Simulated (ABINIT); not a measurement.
# Calculated records

## InBiS3 (Pm-3m): zone-centre phonons

It takes space group Pm-3m (No. 221, cubic). The conventional cell has a = 4.813 Å, b = 4.813 Å, c = 4.813 Å, α = 90.00°, β = 90.00°, γ = 90.00°. Nearest to Bi lie 12 S at 3.40 Å. Nearest to In lie 6 S at 2.41 Å. Nearest to S lie 2 In at 2.41 Å. Farther neighbours and most contacts between anions are not listed.

```yaml
method: DFT LDA, scalar-relativistic, plane waves, HGH norm-conserving pseudopotentials
program: ABINIT 10.8.3
settings_of_one_run: cutoff 24 Ha, 6×6×6 k-mesh, nonlocal form Legendre, Gaussian occupations, smearing width 0.01 Ha, q point (0, 0, 0), tolvrs 1.00e-10
notes: The structure was built from a prototype and need not be the compound’s stable phase. The program’s warnings: Pseudopotential file pspxc: 1, not equal TO input ixc: 7 
. These are harmonic frequencies at zero temperature: anharmonic shifts and linewidths and thermal expansion are left out. Spin-orbit coupling is left out, which can matter for the heavy elements here. The HGH files keep few electrons and have no core correction, which is cheap but rough for Bi and In. In a metal the frequencies hang on the k mesh and the smearing, most of all near Kohn anomalies.
space_group_after_relaxation: Pm-3m
volume_per_atom: 22.3 Å³
highest_optical_zone_centre_mode_no_lo_to_term: 386.0 cm⁻¹
lowest_optical_zone_centre_mode: -176.9 cm⁻¹
imaginary_optical_modes_at_the_zone_centre_no_q_mesh_in_this_session: yes
```

At the LDA level the optical modes of InBiS3 (Pm-3m) at the zone centre run from 177i to 386 cm⁻¹, so the structure is a saddle point, with 6 modes beyond 10i cm⁻¹ there. The base run prints -0.51 GPa, mostly the error of a finite basis; the relaxation, with a smoothed and higher cutoff, had brought the cell to rest.

Measured cost of this study's runs, whether or not they are used above (ABINIT, LDA, InBiS3, 5 atoms), on shared hosts:

| run | k-mesh | cutoff | hardware | runs | wall time |
| --- | --- | --- | --- | --- | --- |
| single point | 4×4×4 | 24 Ha | 4 MPI ranks of Arm Neoverse V1 | 1 | 13 s |
| relax cell and atoms | 4×4×4 | 25 Ha | 4 MPI ranks of Arm Neoverse V1 | 2 | 15 s to 1.8 min each |
| relax cell and atoms | 6×6×6 | 31 Ha | 4 MPI ranks of Arm Neoverse V1 | 1 | 80 s |
| single point | 6×6×6 | 24 Ha | 4 MPI ranks of Arm Neoverse V1 | 1 | 23 s |
| zone-centre linear response | 6×6×6 | 24 Ha | 4 MPI ranks of Arm Neoverse V1 | 1 | 3.3 min |
| zone-centre analysis | 6×6×6 | 24 Ha | 1 thread of Arm Neoverse V1 | 2 | 0.51 s each |

Each time is that of one step. Some steps read the files of earlier runs, which need not all be listed here.

[Host names and launcher messages were left out of these logs when they were recorded.]

[Logs are printed without paths, hosts, clocks, repeated set-up lines and the standing remarks that a program may print on its own settings, such as how far it seeks lower states.]

[Hosts, paths, dates, database ids (printed as entryN), source tags and the programs' standing remarks are cut or masked in the printed files.]
